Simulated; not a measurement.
# What other settings do to the phonons of KZnIF2 (built on the sites of a database entry of KZnF3), part 2 of 2

Which inputs matter for the phonons of KZnIF2 (built on the sites of a database entry of KZnF3), and which break the run?

DFT PBEsol, scalar-relativistic, plane waves, PAW.

So far. Step 2 (Zone-centre response): Before it was imposed, the acoustic sum rule was missed by 1.6e-4 eV/Å² and the charge sum rule by 0.0029 e. Small misses are needed for a sound result but don't prove that mesh and cutoff are converged. The lowest optical mode is imaginary, 120.4i cm⁻¹, so the energy falls along it.

The structure was built from a prototype and need not be the compound's stable phase.

### 3. Response at finite wavevector

Stability and thermal properties need the whole zone. Linear response on a 2×2×2 q mesh gives force constants as far as a supercell of that size would, and the tensors from the zone-centre run are typed in so that the long-range dipole term is interpolated apart.

Input file input.yaml:

```yaml
crystal:
  lattice:
    - [4.3820292971, 0.0, 0.0]
    - [0.0, 5.3225750611, 0.0]
    - [0.0, 0.0, 4.3820292971]
  atoms:
    - { symbol: K, position: [0.0, 0.0, 0.0] }
    - { symbol: Zn, position: [0.5, 0.5, 0.5] }
    - { symbol: F, position: [0.5, 0.5, 0.0] }
    - { symbol: F, position: [0.0, 0.5, 0.5] }
    - { symbol: I, position: [0.5, 0.0, 0.5] }
kpoints:
  mp_grid: { grid: [6, 4, 6] }
hamiltonian:
  xc: pbesol
scf:
  occupations: { method: fixed }
output:
  eigenvalues: true
phonons:
  method: dfpt
  qmesh: [2, 2, 2]
  temperatures: { t_max: 1000, t_step: 50 }
  qpath:
    path:
      - [[0.0, 0.0, 0.0], [0.0, 0.0, -0.5], [-0.5, 0.0, -0.5], [0.0, 0.0, 0.0], [0.0, -0.5, 0.0], [0.0, -0.5, -0.5], [-0.5, -0.5, -0.5], [0.0, -0.5, 0.0]]
      - [[0.0, 0.0, -0.5], [0.0, -0.5, -0.5]]
      - [[-0.5, 0.0, -0.5], [-0.5, -0.5, -0.5]]
    npoints: 10
  non_analytic_term:
    high_frequency_dielectric_tensor: [[3.2151, 0.0, 0.0], [0.0, 4.1619, 0.0], [0.0, 0.0, 3.2151]]
    born_effective_charges:
      - { species: K, tensor: [[1.1373, 0.0, 0.0], [0.0, 1.0049, 0.0], [0.0, 0.0, 1.1373]] }
      - { species: Zn, tensor: [[2.3264, 0.0, 0.0], [0.0, 3.2937, 0.0], [0.0, 0.0, 2.3264]] }
      - { species: F, tensor: [[-0.7112, 0.0, 0.0], [0.0, -1.3908, 0.0], [0.0, 0.0, -2.277]] }
      - { species: F, tensor: [[-2.277, 0.0, 0.0], [0.0, -1.3908, 0.0], [0.0, 0.0, -0.7112]] }
      - { species: I, tensor: [[-0.4755, 0.0, 0.0], [0.0, -1.5169, 0.0], [0.0, 0.0, -0.4755]] }
    source: "zone-centre run at this cell"
```

Run with:

```sh
$ dft run input.yaml --threads 8 --pin off --max-ram 14336MiB --backend cpu --events-out ev --progress --plain --runs-dir out
```

Numbers of over 12 decimals in the logs are rounded to 6 here.

What it wrote:

```text
[...]
Crystal: 5 atoms, lattice volume = 102.205 Å³
Basis set: ecut = 420 eV, 2033 PW (Γ), exchange–correlation on 60×72×60 points (8 copies of the dense FFT grid, shifted against one another)
Bands: 32, of which v1, the nominal top of the filled ones, is band 26 counted from 1 (25 counted from 0)
Symmetry: 16 space group operations
k-points: 30 of 144
[...]
SCF iter   1: F=—  HF=-13833.051295 eV  |F-HF|=—  |Δ(HF+E_count)|=         —  Δρ=9.74e-3  dr2=6.30e-2  ethr=1.77e-3  ⟨swp⟩=5.2  Hψ=3882  notcnv=0  defer=112
[...]
SCF iter  12: F=-13833.033594 eV  HF=-13833.033594 eV  |F-HF|=3.64e-12  |Δ(HF+E_count)|=  1.46e-11  Δρ=6.50e-8  dr2=3.21e-12  ethr=1.00e-12  ⟨swp⟩=5.2  Hψ=4016  notcnv=0
SCF 1 converged in 12 iterations: F = -13833.033594 eV  dr2 = 3.21e-12
[...]
NSCF: frozen V_eff on 30 k-points
[...]
DFPT response loops at q = (0, 0, 0) (fractional): preconditioner auto → Resta (q_TF=auto, 2.438 Å⁻¹)  ε∞=6.0 (no band partly filled); β = 1.00, the filter's whole step (`scf.mixing.beta` (0.50) is not read by the response loops at its default; to damp them type it under 1.00, their step now; it binds the ground state too); Broyden in place of MSR1
[...]
SCF converged after 12 iterations
Free energy (F): -13833.033594 eV
[...]
Internal energy: -13833.033594 eV  (E = F + TS)
E sigma→0 (E₀):  -13833.033594 eV
Fermi energy:    4.266970 eV
[...]
--- Band table (eV; the first three rows and the last of 30) ---
  k-point 0: bands = [... 22 lower, 2.8568, 3.6505, 4.0965, 4.0965, 5.9435, 9.4554, 10.3205, 12.0527, ... 2 higher]
  k-point 1: bands = [... 22 lower, 2.8450, 3.5734, 3.6025, 3.9660, 6.4190, 9.9446, 10.9705, 12.5165, ... 2 higher]
  k-point 2: bands = [... 22 lower, 2.8195, 2.9296, 3.4138, 3.7274, 7.4289, 10.9674, 11.8607, 12.6475, ... 2 higher]
  k-point 29: bands = [... 22 lower, 3.3250, 3.8740, 3.8740, 4.2670, 9.7487, 9.7487, 11.0651, 11.4349, ... 2 higher]
--- Phonons (Γ-DFPT): 9 representative perturbations + reference (Σ response iterations 28) ---
  ASR residual: 5.989e-5 → 0.000e0 eV/Å²; symmetrization residual: 6.676e-6 eV/Å²
  ASR residual per site (eV/Å²): 9.88e-6 5.94e-5 5.99e-5 5.99e-5 2.40e-5
[...]
--- Phonons (arbitrary-q DFPT): 6 irreducible q on the 2×2×2 mesh ---
  q = [0.0000, 0.0000, 0.0000] (star 1, of the zone-centre solve; hermiticity 2.00e-6, symmetrization 5.74e-12): -120.44 -107.60 -107.60 -0.00 0.00 0.00 32.89 32.89 118.62 152.80 184.25 184.25 184.27 215.10 215.10
  q = [0.0000, 0.0000, -0.5000] (star 2, 15 solved perturbations on 48 of 144 k-point pairs; hermiticity 1.91e-6, symmetrization 6.60e-13): -110.73 -104.63 23.08 76.44 101.90 109.94 131.66 137.81 140.19 144.78 180.14 180.42 189.28 193.12 258.30
  q = [0.0000, -0.5000, 0.0000] (star 1, 9 solved perturbations in 378 linear systems a pass and spin channel, the states on 48 of 144 k-point pairs; hermiticity 3.61e-7, symmetrization 4.09e-8): -101.49 -101.49 -82.74 -3.72 -3.72 54.99 54.99 127.22 129.37 137.86 195.32 195.32 213.69 213.69 262.18
[...]
sum rule: each row above includes the acoustic sum rule's correction from the zone centre's row sums; it moved no ω² by more than (0.93 cm⁻¹)²
  mesh force constants: q→R imaginary residual 6.38e-18; ASR residual 5.989e-5 → 0.000e0 eV/Å²; symmetrization residual 3.553e-15 eV/Å²
  interpolated dispersion: 94 rows × 15 modes
  density of states and harmonic sums: on the 14×12×14 q-mesh, interpolated from the force constants of a 2×2×2 supercell (with the dipole–dipole term of supplied tensors)
  largest difference from the sums on the solved wave vectors: F 2.76e-1 eV, S 3.64e-4 and C_V 8.95e-5 eV/K
  zero-point energy: 0.108789 eV/cell   skipped modes (ω ≤ 0): 718, of them read as no rigid motion or as one in doubt: 715 (2.724e0 modes/cell left out, lowest -188.57 cm⁻¹)   left out of the sums: 1.82e-1 of the cell's modes: C_V's classical limit lies that fraction below 3 k_B per atom; for a crystal, a wire or a layer, F and S can be off by more, and a phonons.interpolated_qmesh denser along its periods is the remedy for the sampling
```

Wall time 1.8 min (8 threads of Arm Neoverse V2, shared host); peak memory 0.92 GiB; 13 min of CPU time.

This step gave:

```yaml
gap_on_the_k_mesh: 1.677 eV
sum_rule_residual_before_enforcement: 5.99e-5 eV/Å²
lowest_frequency_on_the_path: -188.6 cm⁻¹
highest_frequency_on_the_path_or_at_a_solved_wavevector: 288.4 cm⁻¹
lowest_mode_on_the_q_mesh_acoustic_modes_at_gamma_apart: -188.6 cm⁻¹
```

Frequencies (cm⁻¹) solved at each irreducible wavevector; negative means imaginary. Frequencies by wavevector, by row:

```csv
q in reciprocal lattice units,star,mode 1,mode 2,mode 3,mode 4,mode 13,mode 14,mode 15
0 0 0,1,-120.4,-107.6,-107.6,0,184.3,215.1,215.1
0 0 -0.5,2,-110.7,-104.6,23.1,76.4,189.3,193.1,258.3
0 -0.5 0,1,-101.5,-101.5,-82.7,-3.7,213.7,213.7,262.2
0 -0.5 -0.5,2,-114.4,-109.2,-100.2,85.1,187.2,204.8,235.3
-0.5 0 -0.5,1,-187.1,-107.2,-31.9,-31.9,228.9,228.9,288.4
-0.5 -0.5 -0.5,1,-188.6,-111.6,-80.5,-58.1,220.9,226.5,226.5
```

Symmetry leaves 6 wavevectors to solve. The lowest mode among them, the acoustic zeros apart, lies at q = (-0.5, -0.5, -0.5) and is imaginary, 188.6i cm⁻¹, so the energy falls along it.

### 4. Test: a typed displacement of 0.3 Å

The change under test: a typed displacement of 0.3 Å. A short step drowns in force noise and a long one picks up anharmonic terms. Against the base run the input also has finite displacements, to which this key belongs, in place of linear response, in the unit cell, no typed dielectric and Born tensors and a cap on SCF iterations.

input.yaml, the sections that differ from step 3:

```yaml
scf:
  occupations: { method: fixed }
  max_iter: 60
phonons:
  method: fd
  supercell: [1, 1, 1]
  amplitude: 0.3
# crystal, kpoints, hamiltonian, output: as in step 3
```

What it wrote:

```text
[...]
Crystal: 5 atoms, lattice volume = 102.205 Å³
Basis set: ecut = 420 eV, 2033 PW (Γ), exchange–correlation on 60×72×60 points (8 copies of the dense FFT grid, shifted against one another)
Bands: 32, of which v1, the nominal top of the filled ones, is band 26 counted from 1 (25 counted from 0)
Symmetry: 16 space group operations
k-points: 30 of 144
[...]
SCF iter   1: F=—  HF=-13833.051166 eV  |F-HF|=—  |Δ(HF+E_count)|=         —  Δρ=9.74e-3  dr2=6.31e-2  ethr=1.77e-3  ⟨swp⟩=5.2  Hψ=3882  notcnv=0  defer=112
[...]
SCF iter   9: F=-13833.033594 eV  HF=-13833.033594 eV  |F-HF|=1.02e-9  |Δ(HF+E_count)|=   6.52e-9  Δρ=9.23e-7  dr2=9.27e-10  ethr=1.92e-12  ⟨swp⟩=11.3  Hψ=6346  notcnv=0
SCF 1 converged in 9 iterations: F = -13833.033594 eV  dr2 = 9.27e-10
[...]
WARN: the harmonic batch is taken at displacements of 0.15 Å and a dr2 threshold of 1.0e-9 eV from here on, in place of the typed 0.3 Å and 1.0e-9 eV, a step that its levels, its solves or its constants may not bear out (scf.occupations.method, Limitations)
SCF iter   1: F=—  HF=-13833.051166 eV  |F-HF|=—  |Δ(HF+E_count)|=         —  Δρ=9.74e-3  dr2=6.31e-2  ethr=1.77e-3  ⟨swp⟩=5.2  Hψ=3882  notcnv=0  defer=112
[...]
SCF iter   9: F=-13833.033594 eV  HF=-13833.033594 eV  |F-HF|=1.02e-9  |Δ(HF+E_count)|=   6.52e-9  Δρ=9.23e-7  dr2=9.27e-10  ethr=1.92e-12  ⟨swp⟩=11.3  Hψ=6346  notcnv=0
SCF 2 converged in 9 iterations: F = -13833.033594 eV  dr2 = 9.27e-10
Symmetry: 2 space group operations
k-points: 47 of 144 (time reversal used)
[...]
iter 1 solved again at ethr=2.23e-4 eV; its pass at ethr=3.10e-3 eV (dr2=1.16e-1 eV) is discarded
[...]
SCF iter  11: F=-13833.001253 eV  HF=-13833.001253 eV  |F-HF|=3.27e-11  |Δ(HF+E_count)|=  8.24e-10  Δρ=1.60e-7  dr2=2.53e-11  ethr=1.00e-12  ⟨swp⟩=5.0  Hψ=6062  notcnv=0
SCF 3 converged in 11 iterations: F = -13833.001253 eV  dr2 = 2.53e-11
[...]
SCF iter  10: F=-13832.971129 eV  HF=-13832.971129 eV  |F-HF|=7.82e-11  |Δ(HF+E_count)|=  9.66e-10  Δρ=1.94e-7  dr2=4.85e-11  ethr=1.00e-12  ⟨swp⟩=5.0  Hψ=6095  notcnv=0
SCF 4 converged in 10 iterations: F = -13832.971129 eV  dr2 = 4.85e-11
[...]
SCF iter  11: F=-13833.021825 eV  HF=-13833.021825 eV  |F-HF|=1.27e-11  |Δ(HF+E_count)|=  2.75e-10  Δρ=1.31e-7  dr2=2.19e-11  ethr=1.00e-12  ⟨swp⟩=4.9  Hψ=5368  notcnv=0
SCF 5 converged in 11 iterations: F = -13833.021825 eV  dr2 = 2.19e-11
Symmetry: 1 space group operations
k-points: 76 of 144 (time reversal used)
[...]
SCF iter  11: F=-13833.021680 eV  HF=-13833.021680 eV  |F-HF|=3.64e-11  |Δ(HF+E_count)|=  4.42e-10  Δρ=1.42e-7  dr2=1.95e-11  ethr=1.00e-12  ⟨swp⟩=5.0  Hψ=9163  notcnv=0
SCF 6 converged in 11 iterations: F = -13833.021680 eV  dr2 = 1.95e-11
the harmonic batch is solved at displacements of 0.075 Å and a dr2 threshold of 1.0e-9 eV too, to whose constants those of 0.15 Å and 1.0e-9 eV are held (scf.occupations.method, Limitations)
SCF iter   1: F=—  HF=-13833.051166 eV  |F-HF|=—  |Δ(HF+E_count)|=         —  Δρ=9.74e-3  dr2=6.31e-2  ethr=1.77e-3  ⟨swp⟩=5.2  Hψ=3882  notcnv=0  defer=112
[...]
SCF 7 converged in 9 iterations: F = -13833.033594 eV  dr2 = 9.27e-10
[...]
SCF 8 converged in 10 iterations: F = -13833.025589 eV  dr2 = 7.90e-11
[...]
SCF 9 converged in 10 iterations: F = -13833.018069 eV  dr2 = 1.46e-11
[...]
SCF 10 converged in 10 iterations: F = -13833.030705 eV  dr2 = 3.90e-11
[...]
SCF 11 converged in 11 iterations: F = -13833.030664 eV  dr2 = 6.90e-12
the harmonic batch is taken at displacements of 0.075 Å and a dr2 threshold of 1.0e-9 eV from here on, in place of 0.15 Å and 1.0e-9 eV, a step that its levels, its solves or its constants may not bear out (scf.occupations.method, Limitations); of what is allowed (1 % of a squared frequency or a pattern's product, and what the solves leave) the two part by 15.36
[...]
SCF 12 converged in 9 iterations: F = -13833.033594 eV  dr2 = 9.27e-10
[...]
SCF iter  10: F=-13833.031598 eV  HF=-13833.031598 eV  |F-HF|=5.09e-11  |Δ(HF+E_count)|=  5.35e-10  Δρ=1.26e-7  dr2=1.77e-11  ethr=1.00e-12  ⟨swp⟩=5.0  Hψ=5877  notcnv=0
SCF 13 converged in 10 iterations: F = -13833.031598 eV  dr2 = 1.77e-11
[...]
SCF iter   8: F=-13833.029718 eV  HF=-13833.029718 eV  |F-HF|=8.73e-11  |Δ(HF+E_count)|=  4.55e-10  Δρ=2.79e-7  dr2=6.08e-11  ethr=1.00e-12  ⟨swp⟩=5.1  Hψ=6147  notcnv=0
SCF 14 converged in 8 iterations: F = -13833.029718 eV  dr2 = 6.08e-11
[...]
SCF iter   9: F=-13833.032875 eV  HF=-13833.032875 eV  |F-HF|=9.09e-11  |Δ(HF+E_count)|=   1.71e-9  Δρ=2.54e-7  dr2=9.17e-11  ethr=1.00e-12  ⟨swp⟩=3.9  Hψ=6414  notcnv=0
SCF 15 converged in 9 iterations: F = -13833.032875 eV  dr2 = 9.17e-11
[...]
SCF iter  10: F=-13833.032864 eV  HF=-13833.032864 eV  |F-HF|=8.91e-11  |Δ(HF+E_count)|=  2.98e-10  Δρ=2.11e-7  dr2=4.92e-11  ethr=1.00e-12  ⟨swp⟩=5.0  Hψ=9130  notcnv=0
SCF 16 converged in 10 iterations: F = -13833.032864 eV  dr2 = 4.92e-11
[...]
SCF iter   1: F=—  HF=-13833.051166 eV  |F-HF|=—  |Δ(HF+E_count)|=         —  Δρ=9.74e-3  dr2=6.31e-2  ethr=1.77e-3  ⟨swp⟩=5.2  Hψ=3882  notcnv=0  defer=112
[...]
SCF iter   9: F=-13833.033594 eV  HF=-13833.033594 eV  |F-HF|=1.02e-9  |Δ(HF+E_count)|=   6.52e-9  Δρ=9.23e-7  dr2=9.27e-10  ethr=1.92e-12  ⟨swp⟩=11.3  Hψ=6346  notcnv=0
SCF 17 converged in 9 iterations: F = -13833.033594 eV  dr2 = 9.27e-10
[...]
SCF iter   9: F=-13833.033095 eV  HF=-13833.033095 eV  |F-HF|=1.24e-10  |Δ(HF+E_count)|=  3.46e-11  Δρ=2.65e-7  dr2=6.20e-11  ethr=1.00e-12  ⟨swp⟩=3.7  Hψ=6374  notcnv=0
SCF 18 converged in 9 iterations: F = -13833.033095 eV  dr2 = 6.20e-11
[...]
SCF iter   8: F=-13833.032625 eV  HF=-13833.032625 eV  |F-HF|=2.55e-11  |Δ(HF+E_count)|=  5.82e-11  Δρ=2.98e-7  dr2=6.24e-11  ethr=1.00e-12  ⟨swp⟩=5.0  Hψ=5593  notcnv=0
SCF 19 converged in 8 iterations: F = -13833.032625 eV  dr2 = 6.24e-11
[...]
SCF iter   9: F=-13833.033414 eV  HF=-13833.033414 eV  |F-HF|=2.91e-11  |Δ(HF+E_count)|=  3.49e-10  Δρ=1.35e-7  dr2=2.88e-11  ethr=1.00e-12  ⟨swp⟩=5.0  Hψ=5522  notcnv=0
SCF 20 converged in 9 iterations: F = -13833.033414 eV  dr2 = 2.88e-11
[...]
SCF iter  10: F=-13833.033412 eV  HF=-13833.033412 eV  |F-HF|=1.64e-11  |Δ(HF+E_count)|=  5.09e-11  Δρ=7.41e-8  dr2=5.64e-12  ethr=1.00e-12  ⟨swp⟩=4.2  Hψ=7791  notcnv=0
SCF 21 converged in 10 iterations: F = -13833.033412 eV  dr2 = 5.64e-12
[...]
SCF converged after 9 iterations
Free energy (F): -13833.033594 eV
[...]
Internal energy: -13833.033594 eV  (E = F + TS)
E sigma→0 (E₀):  -13833.033594 eV
Fermi energy:    4.266981 eV
[...]
--- Band table (eV; the first three rows and the last of 30) ---
  k-point 0: bands = [... 22 lower, 2.8568, 3.6505, 4.0965, 4.0965, 5.9435, 9.4553, 10.3205, 12.0527, ... 2 higher]
  k-point 1: bands = [... 22 lower, 2.8450, 3.5734, 3.6025, 3.9660, 6.4190, 9.9446, 10.9705, 12.5165, ... 2 higher]
  k-point 2: bands = [... 22 lower, 2.8195, 2.9296, 3.4139, 3.7274, 7.4289, 10.9674, 11.8607, 12.6475, ... 2 higher]
  k-point 29: bands = [... 22 lower, 3.3250, 3.8740, 3.8740, 4.2670, 9.7487, 9.7487, 11.0651, 11.4349, ... 2 higher]
--- Phonons: 4 displaced members + reference (amplitude 0.01875 Å, Σ member SCF iterations 36) ---
  symmetry images taken by strict's conditions (phonons.symmetry_images: auto; settled by no image being taken that strict refuses)
  ASR residual: 6.904e-4 → 0.000e0 eV/Å²; symmetrization residual: 3.351e-4 eV/Å²
  largest component of a force at the reference: 2.6e-29 eV/Å
  ASR residual per site (eV/Å²): 6.90e-4 4.92e-4 1.44e-4 1.44e-4 8.25e-5
[...]
```

Wall time 37 s (8 threads); peak memory 0.58 GiB.

Numbers from this step:

* gap on the k-mesh: 1.676 eV
* sum-rule residual before enforcement: 6.90e-4 eV/Å²

Without the LO-TO term. Patterns of degenerate modes are one choice out of their space. The modes at Γ (shares of kinetic energy by element, %) (negative means imaginary):

```csv
mode,frequency (cm⁻¹),symmetry,K %,Zn %,F %,I %
1,-120.4,A2u,82,1,10,7
2,-107.5,Eu,1,61,32,6
3,-107.5,Eu,1,61,32,6
4,0.0,acoustic,15,24,14,47
5,0.0,acoustic,15,24,14,47
6,0.0,acoustic,15,24,14,47
7,33.0,Eu,9,8,62,22
8,33.0,Eu,9,8,62,22
9,118.6,B2u,0,0,100,0
10,152.8,A2u,4,36,60,1
11,184.3,not assigned,1,7,89,4
12,184.3,not assigned,1,7,89,4
13,184.3,not assigned,0,40,16,44
14,215.1,Eu,75,1,3,21
15,215.1,Eu,75,1,3,21
```

With finite displacements and a typed displacement of 0.3 Å in place of linear response, the modes at Γ move by up to 0.1 cm⁻¹. The program judged the typed step too long and went on with 0.01875 Å, as its log says.

### 5. Test: symmetry off

The change under test: symmetry off. The result should not change, only the cost. Against the base run the input also has no typed dielectric and Born tensors and no q mesh.

Changes to input.yaml since step 4:

```diff
@@ -11,2 +11,3 @@
     - { symbol: I, position: [0.5, 0.0, 0.5] }
+  symmetry: { detect: false }
 kpoints:
@@ -17,3 +18,2 @@
   occupations: { method: fixed }
-  max_iter: 60
 output:
@@ -21,4 +21,2 @@
 phonons:
-  method: fd
-  supercell: [1, 1, 1]
-  amplitude: 0.3
+  method: dfpt
```

What it wrote:

```text
[...]
Crystal: 5 atoms, lattice volume = 102.205 Å³
Basis set: ecut = 420 eV, 2033 PW (Γ), exchange–correlation on 60×72×60 points (8 copies of the dense FFT grid, shifted against one another)
Bands: 32, of which v1, the nominal top of the filled ones, is band 26 counted from 1 (25 counted from 0)
Symmetry: 1 space group operations
k-points: 76 of 144 (time reversal used)
[...]
SCF iter   1: F=—  HF=-13833.051290 eV  |F-HF|=—  |Δ(HF+E_count)|=         —  Δρ=9.74e-3  dr2=6.31e-2  ethr=1.77e-3  ⟨swp⟩=5.3  Hψ=9833  notcnv=0  defer=287
[...]
SCF iter  12: F=-13833.033594 eV  HF=-13833.033594 eV  |F-HF|=3.64e-12  |Δ(HF+E_count)|=  1.04e-10  Δρ=1.70e-7  dr2=2.52e-11  ethr=1.00e-12  ⟨swp⟩=14.6  Hψ=17127  notcnv=0
SCF 1 converged in 12 iterations: F = -13833.033594 eV  dr2 = 2.52e-11
[...]
SCF converged after 12 iterations
Free energy (F): -13833.033594 eV
[...]
Internal energy: -13833.033594 eV  (E = F + TS)
E sigma→0 (E₀):  -13833.033594 eV
Fermi energy:    4.266971 eV
[...]
--- Band table (eV; the first three rows and the last of 76) ---
  k-point 0: bands = [... 22 lower, 2.8568, 3.6505, 4.0965, 4.0965, 5.9435, 9.4554, 10.3205, 12.0527, ... 2 higher]
  k-point 1: bands = [... 22 lower, 2.8450, 3.5734, 3.6025, 3.9660, 6.4190, 9.9446, 10.9705, 12.5165, ... 2 higher]
  k-point 2: bands = [... 22 lower, 2.8195, 2.9296, 3.4139, 3.7274, 7.4289, 10.9674, 11.8607, 12.6475, ... 2 higher]
  k-point 75: bands = [... 22 lower, 3.3250, 3.8740, 3.8740, 4.2670, 9.7487, 9.7487, 11.0651, 11.4349, ... 2 higher]
[...]
ASR residual: 3.364e-4 → 0.000e0 eV/Å²; symmetrization residual: 7.540e-6 eV/Å²
  ASR residual per site (eV/Å²): 4.89e-5 7.89e-5 3.36e-4 1.74e-4 1.02e-5
[...]
non-analytic LO–TO correction: not included (Born effective charges unavailable; polar crystals: no LO–TO splitting at Γ)
```

It took 43 s on 8 threads; peak memory 1.2 GiB.

This step gave:

| Quantity | Value |
| --- | --- |
| sum-rule residual before enforcement | 3.36e-4 eV/Å² |

Without the LO-TO term. Patterns of degenerate modes are one choice out of their space. The modes at Γ (shares of kinetic energy by element, %) (negative means imaginary):

```csv
mode,frequency (cm⁻¹),symmetry,K %,Zn %,F %,I %
1,-120.4,A2u,82,1,10,7
2,-107.6,Eu,1,61,32,6
3,-107.6,Eu,1,61,32,6
4,0.0,acoustic,15,24,14,47
5,0.0,acoustic,15,24,14,47
6,0.0,acoustic,15,24,14,47
7,32.9,Eu,9,8,62,22
8,32.9,Eu,9,8,62,22
9,118.6,B2u,0,0,100,0
10,152.8,A2u,4,36,60,1
11,184.2,not assigned,1,7,89,4
12,184.2,not assigned,1,7,89,4
13,184.3,not assigned,0,40,16,44
14,215.1,Eu,75,1,3,21
15,215.1,Eu,75,1,3,21
```

With symmetry off the modes at Γ move by less than 0.1 cm⁻¹.

### 6. Results

* highest optical mode at the zone centre (no LO-TO term), base: 215 cm⁻¹
* lowest optical zone-centre mode, base: -120 cm⁻¹
* highest optical mode at the zone centre (no LO-TO term), a typed displacement of 0.3 Å: 215 cm⁻¹
* lowest optical zone-centre mode, a typed displacement of 0.3 Å: -120 cm⁻¹
* highest optical mode at the zone centre (no LO-TO term), symmetry off: 215 cm⁻¹
* lowest optical zone-centre mode, symmetry off: -120 cm⁻¹

With finite displacements and a typed displacement of 0.3 Å in place of linear response, the modes at Γ move by up to 0.1 cm⁻¹. The program judged the typed step too long and went on with 0.01875 Å, as its log says. With symmetry off the modes at Γ move by less than 0.1 cm⁻¹. The base run itself has imaginary modes: it ran to its end, but the structure is not a minimum. With the field response the log warns that the k mesh is coarse for the force constants too, so the frequencies may not be converged. The q mesh stands for a supercell only 8.8 Å across, so branches between the solved wavevectors are rough. Spin-orbit coupling is left out, which can matter for the heavy elements here. The starting cell was built on a prototype and not taken from a measurement, so the phase need not exist. These are harmonic frequencies at zero temperature: anharmonic shifts, linewidths and thermal expansion are left out.

[Logs are printed without paths, hosts, clocks, repeated set-up lines and the standing remarks that a program may print on its own settings, such as how far it seeks lower states.]

[Hosts, paths, dates, database ids (printed as entryN), source tags and the programs' standing remarks are cut or masked in the printed files.]
